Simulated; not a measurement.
# Quasiparticle gap of NiS2 (pentagonal sheet)

Aim: the quasiparticle gap of NiS2 (pentagonal sheet), starting from PBE.

Main program and level: unnamed code; PBE, then G0W0 on it, plane waves, PAW.

Most raw output is cut from this account.

In doubt: one-shot GW on d or f shells is unsure (step 3), so the values of those runs are not to be relied on; masses and optical values from hybrid runs of this build are listed as unsure (in some of the runs), which bears on the screening that GW takes from such a start.

### Step 1. Starting point

The cell holds 6 atoms: 2 Ni and 4 S. Cell: a = 5.219 Å, b = 5.330 Å, c = 25.500 Å, α = 90.0°, β = 90.0°, γ = 90.0°. Vacuum lies along c.

The structure was relaxed with PBE. The runs that relaxed it are not among those shown. The default PAW set here is soft_2. Its files were made with PBE. The Coulomb interaction is cut off across the vacuum.

### Step 2. Bands along the symmetry lines

Levels along a band path and on the mesh show where this functional puts the band edges.

This step: DFT, PBE, plane waves, PAW.

input.yaml reads:

```yaml
crystal:
  lattice:
    - [5.2194619928, 0.0, 0.0]
    - [0.0, 5.3295523512, 0.0]
    - [0.0, 0.0, 25.5]
  atoms:
    - { symbol: Ni, position: [0.0, 0.0, 0.5] }
    - { symbol: Ni, position: [0.5, 0.5, 0.5] }
    - { symbol: S, position: [0.1173714194, 0.3756028485, 0.4774467022] }
    - { symbol: S, position: [0.8826285806, 0.6243971515, 0.5225532978] }
    - { symbol: S, position: [0.3826285806, 0.8756028485, 0.4774467022] }
    - { symbol: S, position: [0.6173714194, 0.1243971515, 0.5225532978] }
  periodic: [true, true, false]
kpoints:
  mp_grid: { grid: [4, 4, 1] }
  band_path:
    path: [[0, 0, 0], [0.5, 0, 0], [0.5, 0.5, 0], [0, 0.5, 0], [0, 0, 0]]
    npoints: 10
hamiltonian:
  xc: pbe
scf:
  occupations: { method: fermi_dirac, width: 0.02 }
  n_extra_bands: 6
output:
  eigenvalues: true
  write_density: true
  write_potential: true
  elf: true
  volumetric_format: npy
```

The run is started by

```bash
> dft run input.yaml --threads 8 --pin off --max-ram 17510MiB --backend cpu --events-out ev --progress --plain --runs-dir out
```

It took 5 s on 8 threads of Intel Xeon 6975P-C (Granite Rapids), shared host; peak memory 1.6 GiB.

Numbers from this step:

```yaml
filled_bands: 30
gap: 0.8139 eV
valence_top_at: Γ
conduction_bottom_at: S
least_direct_gap: 1.214 eV
cell_height: 25.5 Å
thickness_between_outer_atoms: 1.150 Å
ionisation_potential_top_face: 5.285 eV
electron_affinity_top_face: 4.471 eV
```

Over mesh and path the gap is 0.814 eV, from k = Γ to k = (0.500, 0.500, 0.000). The least direct gap found is 1.214 eV, at k = (0.300, 0.000, 0.000). The program's warnings for this run: xc potential rough in thin density.

The electronic bands at the labelled points (eV, zero at the top of the highest nominally filled band):

```csv
point,band 27,band 28,band 29,band 30,band 31,band 32,band 33,band 34
Γ,-0.87,-0.58,-0.47,0.00,1.28,2.15,2.56,2.73
halfway,-0.90,-0.59,-0.57,-0.07,1.16,1.94,2.43,2.49
X,-0.80,-0.80,-0.25,-0.25,1.30,1.30,2.51,2.51
halfway,-0.81,-0.81,-0.49,-0.49,1.20,1.20,2.73,2.73
S,-1.04,-1.04,-0.76,-0.76,0.81,0.81,3.09,3.09
halfway,-0.73,-0.73,-0.67,-0.67,1.00,1.00,2.63,2.63
Y,-0.73,-0.73,-0.41,-0.41,1.26,1.26,2.12,2.12
halfway,-0.87,-0.63,-0.52,-0.12,1.19,1.54,2.07,2.91
Γ,-0.87,-0.58,-0.47,0.00,1.28,2.15,2.56,2.73
```

ELF in the ca plane at fractional y = 0.000, with atoms of Ni within 0.2 Å of it. It is the smooth field of the valence electrons, not physical close to the nuclei.

Ten even steps from '0' (0.00) to '9' (0.90), each cell a mean:
```
00000000000000000011234542110000000000000000
00000000000000000001222222210000000000000000
00000000000000000000112345532100000000000000
00000000000000000000025788875310000000000000
00000000000000000000125788998521000000000000
00000000000000001234446888999741000000000000
00000000000000013578888888998631000000000000
00000000000000024799988876665310000000000000
00000000000000014799987753211000000000000000
00000000000000002579988742000000000000000000
00000000000000000246777531100000000000000000
00000000000000000012332221110000000000000000
00000000000000000001123432210000000000000000
00000000000000000011235742210000000000000000
```
Columns run along c (16.0 Å, from fractional 0.17 to 0.80 of the cell), rows up along a (5.2 Å). Atoms in or near the plane, at fractional coordinates: Ni at (0.50, 0.00).

Valence density in the ca plane at fractional y = 0.000, with atoms of Ni within 0.2 Å of it. It is the smooth field of the valence electrons, not physical close to the nuclei.

Values in e/Å³, 8 rows by 16 columns, each cell a mean:
```
 0  0  0  0  0  0  0  1 12  1  0  0  0  0  0  0
 0  0  0  0  0  0  0  0  1  0  0  0  0  0  0  0
 0  0  0  0  0  0  0  0  1  1  0  0  0  0  0  0
 0  0  0  0  0  0  0  0  1  1  0  0  0  0  0  0
 0  0  0  0  0  0  0  1  1  0  0  0  0  0  0  0
 0  0  0  0  0  0  0  1  1  0  0  0  0  0  0  0
 0  0  0  0  0  0  0  0  1  0  0  0  0  0  0  0
 0  0  0  0  0  0  0  1 22  1  0  0  0  0  0  0
```
Columns run along c (16.0 Å, from fractional 0.17 to 0.80 of the cell), rows up along a (5.2 Å). Atoms in or near the plane, at fractional coordinates: Ni at (0.50, 0.00).

### Step 3. One-shot GW

G0W0 replaces the xc potential by a self-energy built once from the orbitals of the start. Levels are corrected in the window of bands that the input names, at points of the mesh.

This step: G0W0 on PBE, plane waves, PAW.

input.yaml, the sections that differ from step 2:

```yaml
kpoints:
  mp_grid: { grid: [4, 4, 1] }
scf:
  occupations: { method: fixed }
  convergence: { dr2_threshold: 1.0e-10 }
gw:
  n_empty_bands: 844
  ecut_chi: 65.0
  qp_bands: [v2, c2]
  qp_kpoints: band_edges
  screening: { model: contour_deformation }
# crystal, hamiltonian: as in step 2
# output: removed
```

Run time: 4.3 min. Hardware: 8 threads; peak memory 13 GiB; 29 min of CPU time.

Numbers from this step:

```yaml
bands_summed: 874
plane_waves_in_the_screening_matrix: 853
q_points_in_the_mesh: 16
g0w0_gap_over_the_corrected_points: 1.928 eV
k_of_the_valence_top: 0, 0, 0
k_of_the_conduction_bottom: -0.5, -0.5, 0
starting_gap_on_the_mesh: 0.8139 eV
z_at_the_valence_top: 0.6146
z_at_the_conduction_bottom: 0.6431
least_direct_g0w0_gap_over_the_corrected_points: 2.205 eV
```

Over all 9 irreducible mesh points the G0W0 gap is 1.928 eV, from k = Γ to k = (-0.500, -0.500, 0.000). The PBE gap of this run on the mesh is 0.814 eV. The two states that bound the G0W0 gap lie that far apart at the start, so the correction of the gap is 1.928 − 0.814 = +1.114 eV. The program marks 8 of the 36 corrected levels as in doubt (Z under floor), neither edge state among them.

Labels follow the order of the start: v1 is the top filled band, c1 the lowest empty one; levels that stay degenerate share a row, the window can cut a multiplet, doubted levels are not marked in this list, bands outside the window were not corrected, and the list may be a part of the corrected levels. The levels before and after the correction (eV, zero at the valence-band top of each column):

```csv
,conduction bottom,valence top
Kohn-Sham,0.81,0.00
G0W0,1.93,0.00
```

```csv
,level,occupation,energy (eV)
Kohn-Sham,Γ v2,2,-0.472
Kohn-Sham,Γ v1,2,0.000
Kohn-Sham,Γ c1,0,1.280
Kohn-Sham,Γ c2,0,2.151
Kohn-Sham,(-0.5 -0.5 0) v2-v1,2,-0.756
Kohn-Sham,(-0.5 -0.5 0) c1-c2,0,0.814
G0W0,Γ v2,2,-0.350
G0W0,Γ v1,2,0.000
G0W0,Γ c1,0,2.217
G0W0,Γ c2,0,3.029
G0W0,(-0.5 -0.5 0) v2-v1,2,-0.694
G0W0,(-0.5 -0.5 0) c1-c2,0,1.928
```

The parts of the quasiparticle energy for the two states that bound the G0W0 gap, in eV on the run's own scale (QP = start + Σx + Σc − Vxc, with Σc at the quasiparticle energy):

```csv
edge,k,band,start,Σx,Σc,Vxc,Z,QP
valence top,Γ,30,−5.285,−33.906,5.610,−28.138,0.615,−5.442
conduction bottom,"(-0.500, -0.500, 0.000)",31,−4.471,−26.109,−2.009,−29.075,0.643,−3.514
```

### Step 4. Spin-orbit coupling

This run has two-component orbitals with spin-orbit coupling.

This step: DFT, PBE with spin-orbit coupling, plane waves, PAW.

input.yaml, the sections that differ from step 3:

```yaml
kpoints:
  mp_grid: { grid: [4, 4, 1] }
  band_path:
    path: [[0, 0, 0], [0.5, 0, 0], [0.5, 0.5, 0], [0, 0.5, 0], [0, 0, 0]]
    npoints: 10
scf:
  occupations: { method: fermi_dirac, width: 0.02 }
  n_extra_bands: 12
magnetization:
  noncollinear: true
  spin_orbit: true
output:
  eigenvalues: true
# crystal, hamiltonian: as in step 3
# gw: removed
```

The job ended after 39 s (8 threads; peak memory 5.2 GiB; 4.9 min of CPU time).

This step gave:

```
filled bands                    : 60
gap                             : 0.7998 eV
valence top at                  : Γ
conduction bottom at            : S
least direct gap                : 1.211 eV
cell height                     : 25.5 Å
thickness between outer atoms   : 1.150 Å
ionisation potential (top face) : 5.280 eV
electron affinity (top face)    : 4.480 eV
```

Over mesh and path the gap is 0.800 eV, from k = Γ to k = (0.500, 0.500, 0.000). The least direct gap found is 1.211 eV, at k = (0.300, 0.000, 0.000). PBE+SOC against PBE: 0.800 − 0.814 = −0.014 eV, with the same mesh, set of files (read in its fully relativistic form for the spin-orbit run) and cutoff, and both edges at the same k points.

### Step 5. Side by side

Each gap is the least one over the points named; times are wall times on shared hosts, not benchmarks. A G0W0 time includes the run's own self-consistent start. Rows marked * are further runs, not shown as steps, whose inputs differ from the G0W0 step on the same start in the columns given; solver thresholds can differ too. Symmetry makes (0.500, 0.500, 0.000) and (-0.500, -0.500, 0.000) one point.

```csv
level,mesh,"files, cutoff","bands summed, screening",points,gap (eV),valence top,conduction bottom,least direct gap (eV),time
PBE,4×4×1,"soft_2 PAW, 420 eV",-,mesh and path,0.814,Γ,"(0.500, 0.500, 0.000)",1.214,5 s
PBE+SOC,4×4×1,"soft_2 PAW, 420 eV",-,mesh and path,0.800,Γ,"(0.500, 0.500, 0.000)",1.211,39 s
G0W0@PBE*,4×4×1,"soft_2 PAW, 420 eV","168, 19.5 eV",all 9 irreducible mesh points,2.512,"(0.250, 0.000, 0.000)","(-0.500, -0.500, 0.000)",2.753,25 s
G0W0@PBE*,4×4×1,"soft_2 PAW, 420 eV","422, 39 eV",all 9 irreducible mesh points,2.154,Γ,"(-0.500, -0.500, 0.000)",2.398,1.8 min
G0W0@PBE,4×4×1,"soft_2 PAW, 420 eV","874, 65 eV",all 9 irreducible mesh points,1.928,Γ,"(-0.500, -0.500, 0.000)",2.205,4.3 min
G0W0@PBE*,4×4×1,"soft_2 PAW, 420 eV","1580, 97.5 eV",all 9 irreducible mesh points,1.802,Γ,"(-0.500, -0.500, 0.000)",2.114,22 min
G0W0@PBE*,2×2×1,"soft_2 PAW, 420 eV","422, 39 eV",all 4 irreducible mesh points,2.095,Γ,"(-0.500, -0.500, 0.000)",2.347,17 s
```

### Step 6. What came out

```yaml
pbe_gap_over_mesh_and_path: 0.814 eV, from k = Γ to k = (0.500, 0.500, 0.000)
g0w0_pbe_gap_over_all_9_irreducible_mesh_points: 1.928 eV, from k = Γ to k = (-0.500, -0.500, 0.000)
pbe_soc_gap_over_mesh_and_path: 0.800 eV
gw_settings: 4×4×1 mesh, 844 empty bands, screening to 65 eV
known_limits: finite bands, screening cutoff and k mesh; no spin-orbit coupling in G0W0; no spin polarisation; screening cutoff under 40 eV in some runs; crude mesh
```

What this shows: Over all 9 irreducible mesh points the G0W0 gap is 1.928 eV, from k = Γ to k = (-0.500, -0.500, 0.000). The PBE gap of this run on the mesh is 0.814 eV. The two states that bound the G0W0 gap lie that far apart at the start, so the correction of the gap is 1.928 − 0.814 = +1.114 eV. The valence state moves by −5.442 − (−5.285) = −0.157 eV and the conduction state by −3.514 − (−4.471) = +0.957 eV, on the run's own scale; how far single levels stand from their limit in bands is not shown. Both edges that PBE shows over mesh and path lie at k points where levels were corrected. Levels at other points were not corrected, so a lower G0W0 gap elsewhere in the zone is not ruled out. From 168 bands and 19.5 eV to 1580 bands and 97.5 eV the gap moves by 1.802 − 2.512 = −0.710 eV (rung by rung 2.512, 2.154, 1.928, 1.802 eV); bands and screening cutoff rise together, so their parts are not told apart. The states that bound the gap change along the series, so no limit is drawn and it is not known. With the 2×2×1 mesh in place of the 4×4×1 mesh and all else as in the G0W0@PBE row with 422 bands, the gap differs by 2.095 − 2.154 = −0.059 eV, and that of the start by 0.799 − 0.814 = −0.015 eV. G0W0 on other starts in this series, not shown as steps and not all at these settings: 3.912 eV on HSE06 (4×4×1, soft_2 PAW, 422 bands, 39 eV). PBE+SOC against PBE: 0.800 − 0.814 = −0.014 eV, with the same mesh, set of files (read in its fully relativistic form for the spin-orbit run) and cutoff, and both edges at the same k points. What spin-orbit coupling does to the G0W0 levels was not computed, so no sum with the G0W0 gap is formed. For the G0W0 step: the program marks 8 of the 36 corrected levels as in doubt (Z under floor), neither edge state among them. The G0W0 runs are scalar-relativistic. The runs have no spin polarisation, and the cell holds Ni; whether a magnetic state lies lower is not shown here. Where d states form a band edge, one-shot GW is known to depend on its start; the orbital character of the edges was not analysed here. G0W0 is shown with one set of atomic data (soft_2 PAW), so the error from the files is not known here. A screening cutoff under 40 eV is crude: G0W0@PBE with 168 bands at 19.5 eV and G0W0@PBE with 422 bands at 39 eV. The 2×2×1 mesh is crude for this cell: the images of its supercell lie only 10 Å apart.

[Paths, hosts, dates, memory and timing lines, banners, echoed tables and standing remarks are left out of the program output.]

[Logs are printed without paths, hosts, clocks, repeated set-up lines and the standing remarks that a program may print on its own settings, such as how far it seeks lower states.]

[Runs of the session that timed out or met a known fault of the program may be left out.]

[Cells called generated may have been cut or substituted from an entry of the Crystallography Open Database or the Materials Project.]

[Hosts, paths, dates, database ids (printed as entryN), source tags and the programs' standing remarks are cut or masked in the printed files.]
